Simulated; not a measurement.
# Ta(100) with 4 layers of random Ta-Al, 2x2: scattering by chemical disorder

How strongly does chemical disorder scatter in Ta(100) with 4 layers of random Ta-Al, 2x2?

Program: an electronic-structure code. Level of theory: plane-wave DFT, PBE, PAW files; ballistic transport by layer matching (Landauer), zero bias; PAW set soft_1. Results are calculated unless marked as measured.

### Step 1. The starting structure

The cell holds 56 atoms: 44 Ta and 12 Al. Its edges and angles: a = 6.605 Å, b = 6.605 Å, c = 23.118 Å, α = 90.0°, β = 90.0°, γ = 90.0°. It derives from Ta. Regions: lead, 40 atoms (40 Ta); scattering region, 16 atoms (12 Al and 4 Ta). The structure is stacked along c, and the current runs across the ab planes.

### Step 2. With 4 alloy layers

In 4 layers a share of 0.75 of the sites is given to Al at random. The layers about the cell's end stay perfect and serve as the lead. Energies from -0.05 to 0.05 eV in steps of 0.05 eV are too few for the program's thermal sum, so it prints no conductance; for a metal the transmission near the Fermi level serves, at a fraction of the cost.

input.yaml reads:

```yaml
crystal:
  lattice:
    - [6.60512, 0.0, 0.0]
    - [0.0, 6.60512, 0.0]
    - [0.0, 0.0, 23.11792]
  atoms:
    - { symbol: Ta, position: [0.0, 0.0, 0.0357142857] }
    - { symbol: Ta, position: [0.0, 0.5, 0.0357142857] }
    - { symbol: Ta, position: [0.5, 0.0, 0.0357142857] }
    - { symbol: Ta, position: [0.5, 0.5, 0.0357142857] }
    - { symbol: Ta, position: [0.25, 0.25, 0.1071428571] }
    - { symbol: Ta, position: [0.25, 0.75, 0.1071428571] }
    - { symbol: Ta, position: [0.75, 0.25, 0.1071428571] }
    - { symbol: Ta, position: [0.75, 0.75, 0.1071428571] }
    - { symbol: Ta, position: [0.0, 0.0, 0.1785714286] }
    - { symbol: Ta, position: [0.0, 0.5, 0.1785714286] }
    - { symbol: Ta, position: [0.5, 0.0, 0.1785714286] }
    - { symbol: Ta, position: [0.5, 0.5, 0.1785714286] }
    - { symbol: Ta, position: [0.25, 0.25, 0.25] }
    - { symbol: Ta, position: [0.25, 0.75, 0.25] }
    - { symbol: Ta, position: [0.75, 0.25, 0.25] }
    - { symbol: Ta, position: [0.75, 0.75, 0.25] }
    - { symbol: Ta, position: [0.0, 0.0, 0.3214285714] }
    - { symbol: Ta, position: [0.0, 0.5, 0.3214285714] }
    - { symbol: Ta, position: [0.5, 0.0, 0.3214285714] }
    - { symbol: Ta, position: [0.5, 0.5, 0.3214285714] }
    - { symbol: Al, position: [0.25, 0.25, 0.3928571429] }
    - { symbol: Ta, position: [0.25, 0.75, 0.3928571429] }
    - { symbol: Al, position: [0.75, 0.25, 0.3928571429] }
    - { symbol: Al, position: [0.75, 0.75, 0.3928571429] }
    - { symbol: Al, position: [0.0, 0.0, 0.4642857143] }
    - { symbol: Ta, position: [0.0, 0.5, 0.4642857143] }
    - { symbol: Al, position: [0.5, 0.0, 0.4642857143] }
    - { symbol: Al, position: [0.5, 0.5, 0.4642857143] }
    - { symbol: Al, position: [0.25, 0.25, 0.5357142857] }
    - { symbol: Al, position: [0.25, 0.75, 0.5357142857] }
    - { symbol: Ta, position: [0.75, 0.25, 0.5357142857] }
    - { symbol: Al, position: [0.75, 0.75, 0.5357142857] }
    - { symbol: Al, position: [0.0, 0.0, 0.6071428571] }
    - { symbol: Al, position: [0.0, 0.5, 0.6071428571] }
    - { symbol: Ta, position: [0.5, 0.0, 0.6071428571] }
    - { symbol: Al, position: [0.5, 0.5, 0.6071428571] }
    - { symbol: Ta, position: [0.25, 0.25, 0.6785714286] }
    - { symbol: Ta, position: [0.25, 0.75, 0.6785714286] }
    - { symbol: Ta, position: [0.75, 0.25, 0.6785714286] }
    - { symbol: Ta, position: [0.75, 0.75, 0.6785714286] }
    - { symbol: Ta, position: [0.0, 0.0, 0.75] }
    - { symbol: Ta, position: [0.0, 0.5, 0.75] }
    - { symbol: Ta, position: [0.5, 0.0, 0.75] }
    - { symbol: Ta, position: [0.5, 0.5, 0.75] }
    - { symbol: Ta, position: [0.25, 0.25, 0.8214285714] }
    - { symbol: Ta, position: [0.25, 0.75, 0.8214285714] }
    - { symbol: Ta, position: [0.75, 0.25, 0.8214285714] }
    - { symbol: Ta, position: [0.75, 0.75, 0.8214285714] }
    - { symbol: Ta, position: [0.0, 0.0, 0.8928571429] }
    - { symbol: Ta, position: [0.0, 0.5, 0.8928571429] }
    - { symbol: Ta, position: [0.5, 0.0, 0.8928571429] }
    - { symbol: Ta, position: [0.5, 0.5, 0.8928571429] }
    - { symbol: Ta, position: [0.25, 0.25, 0.9642857143] }
    - { symbol: Ta, position: [0.25, 0.75, 0.9642857143] }
    - { symbol: Ta, position: [0.75, 0.25, 0.9642857143] }
    - { symbol: Ta, position: [0.75, 0.75, 0.9642857143] }
kpoints:
  mp_grid: { grid: [4, 4, 1] }
hamiltonian:
  xc: pbe
  pseudopotentials: { kind: paw, paw: { folder: soft_1 } }
scf:
  occupations: { method: fermi_dirac, width: 0.1 }
output:
  transmission: { leads: [[0, 4]], kmesh: [8, 8], e_range: [-0.05, 0.05], de: 0.05 }
  write_potential: true
  write_density: true
  volumetric_format: npy
```

The run is started by

```console
dft run input.yaml --threads 4 --pin off --max-ram 15360MiB --backend cpu --events-out ev --progress --plain --runs-dir out
```

Numbers of over 12 decimals in the logs are rounded to 6 here.

The log of the run:

```text
Engine: dft, aarch64-unknown-linux-gnu
Pseudopotentials: kind: paw
Pseudopotential: Ta, paw, valence charge 13, recommended cutoff 420 eV (normal), soft_1/Ta.paw
Pseudopotential: Al, paw, valence charge 3, recommended cutoff 420 eV (normal), soft_1/Al.paw
Functional definition: PBE
  parameter kappa = 0.804
  parameter beta = 0.066725
  exchange = pbe_x(kappa = kappa, mu = beta*pi^2/3)
  correlation = pbe_c(beta = beta)
Crystal: 56 atoms, lattice volume = 1008.580 Å³
Basis set: ecut = 420 eV, 19677 PW (Γ)
Bands: 365, of which v1, the nominal top of the filled ones, is band 304 counted from 1 (303 counted from 0)
Symmetry: 4 space group operations
Space group: C2/m (ITA 12), of the structure as read, at distance tolerance 1.0e-4 Å
k-points: 7 of 16
Non-local potential: Ta, projectors of the file, l = 0: 3, l = 1: 2, l = 2: 2, l = 3: 1
Non-local potential: Al, projectors of the file, l = 0: 2, l = 1: 2, l = 2: 1
PAW form: soft (Blöchl's): semilocal exchange-correlation on the pseudo side does not see the compensation charge
PAW one-centre angular grid: Ta, 590 points (default); XC on 64 Gauss nodes
PAW one-centre angular grid: Al, 110 points (default); XC on 64 Gauss nodes
Initial density: superposition of atomic densities (chi_scale 0.1, normalization cell, long waves kept (reshape's long-wave potential 0.86 eV rms))
Initial wavefunctions: pseudopotential atomic-orbital guess
Functional: x = pbe(κ = 0.804, μ = 0.219515), c = pbe(β = 0.066725)
SCF iter   1: F=—  HF=-443556.308506 eV  |F-HF|=—  |Δ(HF+E_count)|=         —  Δρ=6.64e-2  dr2=2.92e3  ethr=3.10e-3  ⟨swp⟩=6.3  Hψ=10729  notcnv=0
preconditioner: auto → Kerker (q_TF=auto, 2.508 Å⁻¹)  [metal: Δε(μ)=0.005 eV  Ē_g=4.534 eV  σ=0.100 eV  W_gap=0.01  n_scr=270 (ndim 8)  ℏωp=18.7 eV  f_vac=0.000  D(μ)=36.25/eV (n_scr^D=286)]
SCF iter   2: F=—  HF=-443530.552360 eV  |F-HF|=—  |Δ(HF+E_count)|=    2.58e1  Δρ=3.94e-2  dr2=1.12e3  ethr=3.10e-3  ⟨swp⟩=3.4  Hψ=4016  notcnv=0  defer=11
SCF iter   3: F=—  HF=-443516.494846 eV  |F-HF|=—  |Δ(HF+E_count)|=    1.41e1  Δρ=1.79e-2  dr2=6.55e1  ethr=3.10e-3  ⟨swp⟩=7.6  Hψ=9471  notcnv=0  defer=53
SCF iter   4: F=—  HF=-443515.141090 eV  |F-HF|=—  |Δ(HF+E_count)|=    1.35e0  Δρ=6.14e-3  dr2=2.23e1  ethr=3.10e-3  ⟨swp⟩=6.6  Hψ=4516  notcnv=0  defer=37
SCF iter   5: F=—  HF=-443514.922016 eV  |F-HF|=—  |Δ(HF+E_count)|=   2.19e-1  Δρ=3.37e-3  dr2=7.48e0  ethr=3.10e-3  ⟨swp⟩=1.0  Hψ=2821  notcnv=0  defer=36
SCF iter   6: F=—  HF=-443514.847309 eV  |F-HF|=—  |Δ(HF+E_count)|=   7.47e-2  Δρ=1.25e-3  dr2=8.13e-1  ethr=1.23e-3  ⟨swp⟩=1.0  Hψ=2519  notcnv=0  defer=36
SCF iter   7: F=—  HF=-443514.839838 eV  |F-HF|=—  |Δ(HF+E_count)|=   7.47e-3  Δρ=1.18e-4  dr2=4.02e-3  ethr=1.34e-4  ⟨swp⟩=2.0  Hψ=2648  notcnv=0  defer=34
SCF iter   8: F=—  HF=-443514.840072 eV  |F-HF|=—  |Δ(HF+E_count)|=   2.34e-4  Δρ=3.47e-5  dr2=8.72e-5  ethr=6.61e-7  ⟨swp⟩=2.0  Hψ=3166  notcnv=0  defer=34
SCF iter   9: F=—  HF=-443514.839605 eV  |F-HF|=—  |Δ(HF+E_count)|=   4.67e-4  Δρ=1.09e-5  dr2=5.25e-6  ethr=1.44e-8  ⟨swp⟩=2.0  Hψ=3504  notcnv=0  defer=34
SCF iter  10: F=—  HF=-443514.839604 eV  |F-HF|=—  |Δ(HF+E_count)|=   6.86e-7  Δρ=2.56e-6  dr2=3.00e-7  ethr=8.64e-10  ⟨swp⟩=2.0  Hψ=3455  notcnv=0  defer=34
SCF iter  11: F=-443514.839604 eV  HF=-443514.839604 eV  |F-HF|=2.79e-9  |Δ(HF+E_count)|=   4.16e-8  Δρ=4.24e-7  dr2=3.80e-9  ethr=1.64e-11  ⟨swp⟩=15.7  Hψ=10519  notcnv=0
SCF 1 converged in 11 iterations: F = -443514.839604 eV  dr2 = 3.80e-9
  greatest PAW one-centre occupation: 0.999 electrons in one spin orbital (limit 2), on the Ta atom at site 42 (counted from 0), in its partial waves of l = 0
transmission: 90 of 882 steps passed
transmission: 180 of 882 steps passed
[...]
transmission: 882 of 882 steps passed
SCF converged after 11 iterations
Free energy (F): -443514.839604 eV
Harris-Foulkes:  -443514.839604 eV  (|F-HF|=2.79e-9)
Internal energy: -443512.891387 eV  (E = F + TS)
E sigma→0 (E₀):  -443513.865495 eV
Entropy (-TS):   -1.948217 eV (-34.790 meV/atom)
Fermi energy:    16.086693 eV
--- Per-component energies (eV) ---
  E_band       = -5644.856764
  E_kinetic    = 17560.532008
  E_local      = -86185.329559  (includes V_loc(G=0)·N_el)
  E_nonlocal   = -367.268687
  E_hartree    = 39270.523556
  E_xc         = -14578.010023
  E_vxc        = -10618.027987  (∫ρ·V_xc dr)
  E_paw        = -371036.290824  (= ΣΔE_a)
  E_vpaw       = -4575.816001  (= ΣTr[D̂ρ^β])
  E_aug_tail   = 0.004311  (compensation charges beyond the density's cutoff)
  E_ewald      = -28177.052170
  E_smearing   = -1.948217  (= −TS)
  E_closure    = 0.000000  (closes the sum)
  Σ components = -443514.839604   (vs F -443514.839604, Δ=0.00e0)
--- Band table (eV; the first three rows and the last of 7) ---
  k-point 0: bands = [... 300 lower, 16.6675, 16.6744, 16.6764, 16.6941, 16.7506, 16.7659, 16.7682, 16.7775, ... 57 higher]
  k-point 1: bands = [... 300 lower, 16.3056, 16.3171, 16.3520, 16.3708, 16.3903, 16.4132, 16.4783, 16.4985, ... 57 higher]
  k-point 2: bands = [... 300 lower, 15.9144, 15.9845, 16.0023, 16.0207, 16.0485, 16.0807, 16.1003, 16.1408, ... 57 higher]
  k-point 6: bands = [... 300 lower, 15.4043, 15.4075, 15.4272, 15.4299, 15.4586, 15.4627, 15.5010, 15.5189, ... 57 higher]
--- Transmission ---
  basis      : 377 plane waves across, 42 finite elements along
  points     : 21, standing for a mesh of 8 x 8
  energies   : 3 from -0.050000 to 0.050000 eV about the Fermi level, 0.050000 eV apart; the leads are filled to 0.000000 eV, and channels, transmission and decay are at 0.000000 eV
  crystal 0  : Ta4, at the sites [0, 4], period 1.6513 Å, over 16.51 Å; its Hamiltonian steps by up to 19.1 meV
    offset         : up to 0.0000 Å between an atom of the period and one for which it stands
    channels       : 1.048438e1 a spin
    conductance    : none, the energies end too early or step too widely for 300 K: set another output.transmission.e_range or a lower de, or, where they end at an eighth of basis.ecutwfc, a higher one
  junction   : crystal 0 to crystal 0, 0.70 to 22.16 Å
    transmission   : 2.430836e0 a spin
    conductance    : none, the energies end too early or step too widely for 300 K: set another output.transmission.e_range or a lower de, or, where they end at an eighth of basis.ecutwfc, a higher one
```

Wall time 12 min (4 threads of Arm Neoverse V1, shared host); peak memory 6.8 GiB.

Numbers from this step:

| Item | Value |
| --- | --- |
| free energy | -443514.8396 eV |
| energy at zero smearing | -443513.8655 eV |
| Fermi energy | 16.09 eV |
| cell area | 43.63 Å² |
| transmission per spin nearest the Fermi level | 2.431 |
| open channels per spin nearest the Fermi level | 10.48 |
| step of the lead's potential | 19.1 meV |

Per spin. Table of transmission, zone mean by energy, zero at the Fermi level:

```csv
energy (eV),"transmission, zone mean"
-0.0500,2.53
0.0000,2.43
0.0500,2.30
```

Per spin. Table of open channels, zone mean, lead by energy, zero at the Fermi level:

```csv
energy (eV),"open channels, zone mean, lead"
-0.0500,10.3
0.0000,10.5
0.0500,10.2
```

Transmission over k1 and k2. At 0.0000 eV from the Fermi level.

Values, 8 rows by 8 columns:
```
1.59 1.04 2.20 2.88 2.33 2.68 2.09 1.38
1.72 2.20 3.25 3.37 3.03 2.96 2.90 2.09
2.06 2.88 3.37 3.13 2.81 2.79 2.96 2.68
1.70 2.33 3.03 2.81 2.82 2.81 3.03 2.33
2.06 2.68 2.96 2.79 2.81 3.13 3.37 2.88
1.72 2.09 2.90 2.96 3.03 3.37 3.25 2.20
1.59 1.38 2.09 2.68 2.33 2.88 2.20 1.04
1.40 1.59 1.72 2.06 1.70 2.06 1.72 1.59
```
Columns: k1 (b1) from -0.5 to 0.375; rows upwards: k2 (b2) from -0.5 to 0.375.

Open channels over k1 and k2. At 0.0000 eV from the Fermi level.

Values, 8 rows by 8 columns:
```
 6.0  4.0  9.0 12.0 12.0 12.0  9.0  4.0
 8.0  9.0 13.0 14.0 14.0 14.0 13.0  9.0
10.0 12.0 14.0 11.0 11.0 11.0 14.0 12.0
10.0 12.0 14.0 11.0 11.0 11.0 14.0 12.0
10.0 12.0 14.0 11.0 11.0 11.0 14.0 12.0
 8.0  9.0 13.0 14.0 14.0 14.0 13.0  9.0
 6.0  4.0  9.0 12.0 12.0 12.0  9.0  4.0
 4.0  6.0  8.0 10.0 10.0 10.0  8.0  6.0
```
Columns: k1 (b1) from -0.5 to 0.375; rows upwards: k2 (b2) from -0.5 to 0.375.

Over the solved energies the transmission per spin lies between 2.30 and 2.53, out of 10.3 channels of the lead on average (up to 10.5).

### Step 3. With 8 alloy layers

In 8 layers a share of 0.75 of the sites is given to Al at random. A fresh draw is used; the growth of the resistance with length is what counts.

System of this step: Ta(100) with 8 layers of random Ta-Al, 2x2. The cell holds 72 atoms: 48 Ta and 24 Al. Cell: a = 6.605 Å, b = 6.605 Å, c = 29.723 Å, α = 90.0°, β = 90.0°, γ = 90.0°. It derives from Ta. Regions: lead, 40 atoms (40 Ta); scattering region, 32 atoms (8 Ta and 24 Al). The structure is stacked along c, and the current runs across the ab planes.

input.yaml reads:

```yaml
crystal:
  lattice:
    - [6.60512, 0.0, 0.0]
    - [0.0, 6.60512, 0.0]
    - [0.0, 0.0, 29.72304]
  atoms:
    - { symbol: Ta, position: [0.0, 0.0, 0.0277777778] }
    - { symbol: Ta, position: [0.0, 0.5, 0.0277777778] }
    - { symbol: Ta, position: [0.5, 0.0, 0.0277777778] }
    - { symbol: Ta, position: [0.5, 0.5, 0.0277777778] }
    - { symbol: Ta, position: [0.25, 0.25, 0.0833333333] }
    - { symbol: Ta, position: [0.25, 0.75, 0.0833333333] }
    - { symbol: Ta, position: [0.75, 0.25, 0.0833333333] }
    - { symbol: Ta, position: [0.75, 0.75, 0.0833333333] }
    - { symbol: Ta, position: [0.0, 0.0, 0.1388888889] }
    - { symbol: Ta, position: [0.0, 0.5, 0.1388888889] }
    - { symbol: Ta, position: [0.5, 0.0, 0.1388888889] }
    - { symbol: Ta, position: [0.5, 0.5, 0.1388888889] }
    - { symbol: Ta, position: [0.25, 0.25, 0.1944444444] }
    - { symbol: Ta, position: [0.25, 0.75, 0.1944444444] }
    - { symbol: Ta, position: [0.75, 0.25, 0.1944444444] }
    - { symbol: Ta, position: [0.75, 0.75, 0.1944444444] }
    - { symbol: Ta, position: [0.0, 0.0, 0.25] }
    - { symbol: Ta, position: [0.0, 0.5, 0.25] }
    - { symbol: Ta, position: [0.5, 0.0, 0.25] }
    - { symbol: Ta, position: [0.5, 0.5, 0.25] }
    - { symbol: Ta, position: [0.25, 0.25, 0.3055555556] }
    - { symbol: Al, position: [0.25, 0.75, 0.3055555556] }
    - { symbol: Al, position: [0.75, 0.25, 0.3055555556] }
    - { symbol: Al, position: [0.75, 0.75, 0.3055555556] }
    - { symbol: Al, position: [0.0, 0.0, 0.3611111111] }
    - { symbol: Al, position: [0.0, 0.5, 0.3611111111] }
    - { symbol: Al, position: [0.5, 0.0, 0.3611111111] }
    - { symbol: Ta, position: [0.5, 0.5, 0.3611111111] }
    - { symbol: Al, position: [0.25, 0.25, 0.4166666667] }
    - { symbol: Al, position: [0.25, 0.75, 0.4166666667] }
    - { symbol: Al, position: [0.75, 0.25, 0.4166666667] }
    - { symbol: Ta, position: [0.75, 0.75, 0.4166666667] }
    - { symbol: Al, position: [0.0, 0.0, 0.4722222222] }
    - { symbol: Al, position: [0.0, 0.5, 0.4722222222] }
    - { symbol: Ta, position: [0.5, 0.0, 0.4722222222] }
    - { symbol: Al, position: [0.5, 0.5, 0.4722222222] }
    - { symbol: Al, position: [0.25, 0.25, 0.5277777778] }
    - { symbol: Al, position: [0.25, 0.75, 0.5277777778] }
    - { symbol: Al, position: [0.75, 0.25, 0.5277777778] }
    - { symbol: Al, position: [0.75, 0.75, 0.5277777778] }
    - { symbol: Ta, position: [0.0, 0.0, 0.5833333333] }
    - { symbol: Al, position: [0.0, 0.5, 0.5833333333] }
    - { symbol: Ta, position: [0.5, 0.0, 0.5833333333] }
    - { symbol: Al, position: [0.5, 0.5, 0.5833333333] }
    - { symbol: Al, position: [0.25, 0.25, 0.6388888889] }
    - { symbol: Al, position: [0.25, 0.75, 0.6388888889] }
    - { symbol: Al, position: [0.75, 0.25, 0.6388888889] }
    - { symbol: Al, position: [0.75, 0.75, 0.6388888889] }
    - { symbol: Al, position: [0.0, 0.0, 0.6944444444] }
    - { symbol: Al, position: [0.0, 0.5, 0.6944444444] }
    - { symbol: Ta, position: [0.5, 0.0, 0.6944444444] }
    - { symbol: Ta, position: [0.5, 0.5, 0.6944444444] }
    - { symbol: Ta, position: [0.25, 0.25, 0.75] }
    - { symbol: Ta, position: [0.25, 0.75, 0.75] }
    - { symbol: Ta, position: [0.75, 0.25, 0.75] }
    - { symbol: Ta, position: [0.75, 0.75, 0.75] }
    - { symbol: Ta, position: [0.0, 0.0, 0.8055555556] }
    - { symbol: Ta, position: [0.0, 0.5, 0.8055555556] }
    - { symbol: Ta, position: [0.5, 0.0, 0.8055555556] }
    - { symbol: Ta, position: [0.5, 0.5, 0.8055555556] }
    - { symbol: Ta, position: [0.25, 0.25, 0.8611111111] }
    - { symbol: Ta, position: [0.25, 0.75, 0.8611111111] }
    - { symbol: Ta, position: [0.75, 0.25, 0.8611111111] }
    - { symbol: Ta, position: [0.75, 0.75, 0.8611111111] }
    - { symbol: Ta, position: [0.0, 0.0, 0.9166666667] }
    - { symbol: Ta, position: [0.0, 0.5, 0.9166666667] }
    - { symbol: Ta, position: [0.5, 0.0, 0.9166666667] }
    - { symbol: Ta, position: [0.5, 0.5, 0.9166666667] }
    - { symbol: Ta, position: [0.25, 0.25, 0.9722222222] }
    - { symbol: Ta, position: [0.25, 0.75, 0.9722222222] }
    - { symbol: Ta, position: [0.75, 0.25, 0.9722222222] }
    - { symbol: Ta, position: [0.75, 0.75, 0.9722222222] }
kpoints:
  mp_grid: { grid: [4, 4, 1] }
hamiltonian:
  xc: pbe
  pseudopotentials: { kind: paw, paw: { folder: soft_1 } }
scf:
  occupations: { method: fermi_dirac, width: 0.1 }
output:
  transmission: { leads: [[0, 4]], kmesh: [8, 8], e_range: [-0.05, 0.05], de: 0.05 }
  write_potential: true
  write_density: true
  volumetric_format: npy
```

The log of the run:

```text
[...]
Crystal: 72 atoms, lattice volume = 1296.745 Å³
Basis set: ecut = 420 eV, 25307 PW (Γ)
Bands: 420, of which v1, the nominal top of the filled ones, is band 348 counted from 1 (347 counted from 0)
Symmetry: 1 space group operations
[...]
k-points: 10 of 16 (time reversal used)
[...]
SCF iter   1: F=—  HF=-489715.196266 eV  |F-HF|=—  |Δ(HF+E_count)|=         —  Δρ=4.45e-2  dr2=1.39e3  ethr=3.10e-3  ⟨swp⟩=6.6  Hψ=17820  notcnv=0  defer=17
[...]
SCF iter  10: F=-489697.449295 eV  HF=-489697.449296 eV  |F-HF|=1.07e-8  |Δ(HF+E_count)|=   2.86e-8  Δρ=6.50e-7  dr2=1.35e-8  ethr=1.44e-11  ⟨swp⟩=15.2  Hψ=14151  notcnv=0
SCF 1 converged in 10 iterations: F = -489697.449295 eV  dr2 = 1.35e-8
[...]
transmission: 183 of 1768 steps passed
transmission: 357 of 1768 steps passed
[...]
transmission: 1768 of 1768 steps passed
SCF converged after 10 iterations
Free energy (F): -489697.449295 eV
[...]
Internal energy: -489695.205097 eV  (E = F + TS)
E sigma→0 (E₀):  -489696.327196 eV
Entropy (-TS):   -2.244198 eV (-31.169 meV/atom)
Fermi energy:    14.740925 eV
[...]
--- Band table (eV; the first three rows and the last of 10) ---
  k-point 0: bands = [... 344 lower, 15.2879, 15.3094, 15.3210, 15.3583, 15.3691, 15.3715, 15.3933, 15.4247, ... 68 higher]
  k-point 1: bands = [... 344 lower, 14.9440, 14.9628, 14.9788, 15.0182, 15.0293, 15.0546, 15.0770, 15.1281, ... 68 higher]
  k-point 2: bands = [... 344 lower, 14.6046, 14.6306, 14.6713, 14.6836, 14.7181, 14.7304, 14.7535, 14.7790, ... 68 higher]
  k-point 9: bands = [... 344 lower, 14.0761, 14.0810, 14.0876, 14.0985, 14.1092, 14.1314, 14.1546, 14.1800, ... 68 higher]
--- Transmission ---
  basis      : 377 plane waves across, 52 finite elements along
  points     : 34, standing for a mesh of 8 x 8
[...]
channels       : 1.048438e1 a spin
[...]
junction   : crystal 0 to crystal 0, 0.70 to 28.77 Å
    transmission   : 1.760026e0 a spin
[...]
```

Wall time 26 min (4 threads); peak memory 9.6 GiB.

This step gave:

| Item | Value |
| --- | --- |
| free energy | -489697.4493 eV |
| energy at zero smearing | -489696.3272 eV |
| Fermi energy | 14.74 eV |
| transmission per spin nearest the Fermi level | 1.760 |
| step of the lead's potential | 5.2 meV |

Per spin. The transmission, zone mean by energy, zero at the Fermi level:

```csv
energy (eV),"transmission, zone mean"
-0.0500,1.86
0.0000,1.76
0.0500,1.69
```

Over the solved energies the transmission per spin lies between 1.69 and 1.86, out of 10.3 channels of the lead on average (up to 10.5).

(Continued in part 2 of 2.)

[Logs are printed without paths, hosts, clocks, repeated set-up lines and the standing remarks that a program may print on its own settings, such as how far it seeks lower states.]

[Hosts, paths, dates, database ids (printed as entryN), source tags and the programs' standing remarks are cut or masked in the printed files.]
